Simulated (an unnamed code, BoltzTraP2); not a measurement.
# HfO2 (invented, started as CdI2): band edges, effective masses and transport, part 4 of 4

Wanted: the gap, valleys, effective masses and constant-relaxation-time transport of HfO2 (invented, started as CdI2).

unnamed code; DFT PBEsol, scalar-relativistic, plane waves, PAW.

So far, hole density-of-states mass at 300 K (m_e): step 10 (transport from the interpolated bands) 10.3.

## (11) The same bands in BoltzTraP2

A public code on the same bands checks the own sums.

This step: DFT PBEsol, scalar-relativistic, plane waves, PAW; rigid bands, constant relaxation time (BoltzTraP2 26.3.1).

Started as:

```console
$ btp2 -vv -n 2 interpolate -m 10 -e -0.16 -E 0.16 boltztrap.boltztrap
$ btp2 -vv -n 2 integrate interpolation.bt2 300:801:250
```

Numbers of over 12 decimals in the logs are rounded to 6 here.

The program printed:

```text
[... loader messages cut ...]
INFO    │ successfully loaded a VASP calculation
INFO    │ Fermi energy: 0.379500
INFO    │ Number of independent second-order linear response tensors: 2
INFO    │ Nvalence (before BANDANA) = 38.0
INFO    │ BANDANA output
INFO    │ 15 0.160283 0.232405 True
INFO    │ 16 0.221469 0.279423 True
INFO    │ 17 0.238093 0.283762 True
INFO    │ 18 0.264553 0.292538 True
INFO    │ 19 0.466460 0.497664 True
INFO    │ 20 0.480048 0.530209 True
INFO    │ 21 0.484969 0.557682 True
INFO    │ Nvalence (after BANDANA chops off low and high lying bands) = 8.0
INFO    │ there are 330 irreducible k points in the input
INFO    │ 3300 irreducible k points have been requested
INFO    │ 12 unique rotations
INFO    │ 39600 total k points in the sphere
INFO    │ 3466 irreducible k points have been generated
INFO    │ the interpolation took 0.67 s
INFO    │ about to save the results to <dir>
INFO    │ saving the results took 0.143 s
INFO    │ successfully loaded a BT2 calculation
INFO    │ Fermi energy: 0.379500
INFO    │ sucessfully loaded interpolation.bt2
INFO    │ rebuilding the bands took 0.53 s
INFO    │ computing the DOS took 0.297 s
INFO    │ smoothing the DOS took 0.000741 s
INFO    │ Temperatures: [300. 550. 800.]
INFO    │ Fermi level from DFT: 0.379500
INFO    │ Refined Fermi level: 0.379844
INFO    │ Intrinsic chemical potential for each T: [0.3798444 0.3798444 0.3798444]
INFO    │ Chemical potentials: [0.18378189 0.18425661 0.18473134 0.18520607 0.1856808  0.18615552
INFO    │  ...
INFO    │ computing the FD moments took 0.263 s
INFO    │ trace output file: interpolation.trace
INFO    │ conductivity/seebeck output file: interpolation.condtens
INFO    │ Hall coefficient output file: interpolation.halltens
INFO    │ JSON output file: interpolation.btj
```

Run time: 5.7 s. Hardware: 2 threads of Arm Neoverse V1, shared host; peak memory 0.43 GiB; 6.3 s of CPU time.

Resolved: 1.6 or more steps of the interpolation mesh to the thermal or Fermi wavevector, and some 400 points in the thermal shell; interpolated between the rows of .condtens and .halltens to the stated doping; y agrees with x. Transport, by row:

```
T (K)  doping (cm^-3, + holes)  mu - E_VBM (eV)  S x (uV/K)  S z (uV/K)  sigma/tau x (1/(Ω m s))  sigma/tau z (1/(Ω m s))  kappa_e/tau x (W/(m K s))  kappa_e/tau z (W/(m K s))  R_H xyz, B along z (cm³/C)  resolved by the mesh
  300                 -1.00e21             4.78      -154.1      -139.3                  1.79e19                  4.99e18                    1.21e14                    3.14e13                    -0.00372                   yes
  300                 -3.00e20            4.732      -235.9      -223.2                  5.49e18                  1.60e18                    3.58e13                    9.36e12                     -0.0137                   yes
  300                 -1.00e20            4.699      -322.9      -311.4                  1.85e18                  5.46e17                    1.18e13                    3.10e12                     -0.0423                   yes
  300                 -3.00e19            4.665      -423.7      -412.7                  5.58e17                  1.65e17                    3.53e12                    9.28e11                      -0.142                   yes
  300                 -1.00e19            4.637      -517.5      -506.6                  1.86e17                  5.53e16                    1.18e12                    3.09e11                      -0.428                   yes
  300                 -1.00e18            4.577      -715.4      -704.6                  1.86e16                  5.53e15                    1.17e11                    3.08e10                       -4.28                   yes
  300                  1.00e18           0.1737       797.8       783.4                  1.41e16                  4.71e15                    7.38e10                    2.08e10                        4.29                   yes
  300                  1.00e19           0.1141       599.6       585.2                  1.41e17                  4.71e16                    7.43e11                    2.09e11                       0.429                   yes
  300                  3.00e19           0.0855       505.2       490.7                  4.22e17                  1.41e17                    2.23e12                    6.25e11                       0.143                   yes
  300                  1.00e20           0.0537       402.3       387.7                  1.40e18                  4.68e17                    7.42e12                    2.08e12                      0.0425                   yes
  300                  3.00e20           0.0233         310       294.9                  4.18e18                  1.39e18                    2.22e13                    6.18e12                      0.0139                   yes
  300                  1.00e21          -0.0142       213.5       196.8                  1.36e19                  4.43e18                    7.31e13                    2.00e13                     0.00395                   yes
  550                 -1.00e21            4.746      -233.1      -215.9                  1.72e19                  4.39e18                    1.87e14                    4.41e13                    -0.00283                   yes
  550                 -3.00e20            4.678      -328.3      -310.6                  5.22e18                  1.38e18                    5.70e13                    1.36e13                     -0.0104                   yes
  550                 -1.00e20            4.623      -420.2      -402.4                  1.75e18                  4.65e17                    1.91e13                    4.57e12                     -0.0321                   yes
  550                 -3.00e19            4.565      -522.9      -505.1                  5.25e17                  1.40e17                    5.74e12                    1.37e12                      -0.108                   yes
  550                 -1.00e19            4.513      -617.3      -599.5                  1.75e17                  4.68e16                    1.91e12                    4.58e11                      -0.325                   yes
  550                 -1.00e18            4.403      -815.5      -797.7                  1.75e16                  4.68e15                    1.90e11                    4.57e10                       -3.25                   yes
  550                  1.00e18           0.3648       864.5       842.7                  1.28e16                  3.74e15                    9.58e10                    2.37e10                        3.39                   yes
  550                  1.00e19           0.2556       666.2       644.3                  1.28e17                  3.74e16                    9.63e11                    2.38e11                       0.339                   yes
  550                  3.00e19           0.2034       571.6       549.7                  3.83e17                  1.12e17                    2.89e12                    7.13e11                       0.113                   yes
  550                  1.00e20           0.1459         468         446                  1.27e18                  3.72e17                    9.63e12                    2.37e12                      0.0338                   yes
  550                  3.00e20           0.0924       373.7       351.7                  3.81e18                  1.11e18                    2.88e13                    7.11e12                      0.0111                   yes
  550                  1.00e21           0.0305       271.4         249                  1.26e19                  3.58e18                    9.58e13                    2.36e13                     0.00321                   yes
  800                 -1.00e21            4.697      -278.4      -258.6                  1.62e19                  3.88e18                    2.12e14                    4.36e13                    -0.00192                   yes
  800                 -3.00e20            4.607      -378.6      -358.4                  4.92e18                  1.20e18                    6.49e13                    1.35e13                    -0.00714                   yes
  800                 -1.00e20            4.529      -472.1      -451.9                  1.64e18                  4.03e17                    2.18e13                    4.56e12                     -0.0221                   yes
  800                 -3.00e19            4.445      -575.5      -555.2                  4.94e17                  1.21e17                    6.54e12                    1.37e12                     -0.0743                   yes
  800                 -1.00e19            4.369        -670      -649.7                  1.65e17                  4.05e16                    2.18e12                    4.57e11                      -0.224                   yes
  800                 -1.00e18             4.21      -868.3      -848.1                  1.65e16                  4.05e15                    2.17e11                    4.57e10                       -2.24                   yes
  800                  1.00e18           0.5681       893.6       872.7                  1.18e16                  3.14e15                    1.06e11                    2.54e10                        2.96                   yes
  800                  1.00e19           0.4094       695.3       674.3                  1.18e17                  3.14e16                    1.07e12                    2.55e11                       0.296                   yes
  800                  3.00e19           0.3335       600.6       579.6                  3.53e17                  9.41e16                    3.21e12                    7.64e11                      0.0985                   yes
  800                  1.00e20             0.25       496.9       475.9                  1.18e18                  3.13e17                    1.07e13                    2.55e12                      0.0295                   yes
  800                  3.00e20            0.173       402.2       381.3                  3.52e18                  9.32e17                    3.21e13                    7.64e12                     0.00975                   yes
  800                  1.00e21           0.0855       298.6       277.7                  1.16e19                  3.04e18                    1.07e14                    2.54e13                     0.00285                   yes
```

Where its mesh resolves the carriers it lies within 2 µV/K of the own sums, in the mean over directions.

## (12) Another input tried

In this try the input is made faulty on purpose, to show what that does.

An input tried on the way.

This step: DFT PBEsol, scalar-relativistic, plane waves, PAW (unnamed code).

input.yaml reads:

```yaml
crystal:
  lattice:
    - [3.2190921715, -3.114e-07, 0.0]
    - [-1.6095458161, 2.7878157533, 0.0]
    - [0.0, 0.0, 5.2225208516]
  atoms:
    - { symbol: Hf, position: [0.0, 0.0, 0.0] }
    - { symbol: O, position: [0.3333333333, 0.6666666667, 0.184783476] }
    - { symbol: O, position: [0.6666666667, 0.3333333333, 0.815216524] }
kpoints:
  mp_grid: { grid: [10, 10, 6] }
hamiltonian:
  xc: pbesol
scf:
  occupations: { method: fixed }
output:
  forces: true
  stress: true
  eigenvalues: true
phonons:
  supercell: [2, 2, 2]
  carrier_mobility: { mesh: [33, 33, 33] }
```

Started as:

```console
$ dft run input.yaml --threads 2 --pin off --max-ram 5120MiB --backend cpu --events-out ev --progress --plain --runs-dir out
```

The program printed:

```text
Error: invalid value for `phonons.carrier_mobility.mesh`: [33, 33, 33] has a division that is odd or under 6; the run checks its convergence on every second point of the mesh, which must leave 3 or more along each axis but a sheet's normal: use [34, 34, 34]
```

Run time: 0.15 s. Hardware: 2 threads; peak memory 0.21 GiB.

The input was rejected at the start.

The program's message: “Error: invalid value for `phonons.carrier_mobility.mesh`: [33, 33, 33] has a division that is odd or under 6; the run checks its convergence on every second point of the mesh, which must leave 3 or mo …”

The fault put into the input: an odd carrier mesh; the run halves it to check convergence, so it must be even.

## (13) Outcome

- gap: 4.725 eV, indirect
- valence-band maximum: Γ–K at 0.44
- conduction-band minimum: M
- electron masses (mₑ): 0.998, 2.12, 6.46
- electron valleys: 3
- hole masses (mₑ): 1.34, 2.28, 4.6
- hole valleys: 6
- Seebeck coefficient at 300 K, n-type 1e19 cm⁻³ (x, y, z): -519, -519, -507 µV/K
- Seebeck coefficient at 300 K, p-type 1e19 cm⁻³ (x, y, z): 600, 600, 587 µV/K

What this shows: HfO2 (invented, started as CdI2) has an indirect gap of 4.72 eV at this level, from Γ–K at 0.44 to M, with conductivity masses of 1.8 mₑ (from the curvature) for electrons and 2.1 mₑ for holes. The conduction valley is strongly anisotropic: its heaviest mass is 6.5 times its lightest. A second conduction valley lies only 0.114 eV higher and fills at high doping or temperature. At 1e20 cm⁻³ and 300 K the power factor over τ is larger for holes, by a factor of 1.2; equal relaxation times are assumed, which favours heavy bands. BoltzTraP2 and the finer own interpolation differ by 1 µV/K in the median over 12 shared points, 1 at most. Between 1e17 and 1e18 cm⁻³ the Seebeck coefficient of holes falls by 198 µV/K, the (k/e) ln 10 = 198 µV/K a decade of a non-degenerate gas. The order of the valleys is fragile: by their volume potentials in PBEsol the K valley drops below the M valley at a volume change of about +2.1 %. Semilocal functionals usually give gaps that are too small, and light masses that are too light along with them. Spin–orbit coupling is left out, which can shift and split bands of the heavier elements. The structure was built on a prototype and is not known to exist; its stability against other structures was not tested. Heavy hole masses rest on level differences of a few meV, which the changing plane-wave count disturbs at this cutoff; they can be off by a quarter.

[Launcher and loader lines and one remark on files are left out of these logs.]

[Logs are printed without paths, hosts, clocks, repeated set-up lines and the standing remarks that a program may print on its own settings, such as how far it seeks lower states.]

[Hosts, paths, dates, database ids (printed as entryN), source tags and the programs' standing remarks are cut or masked in the printed files.]
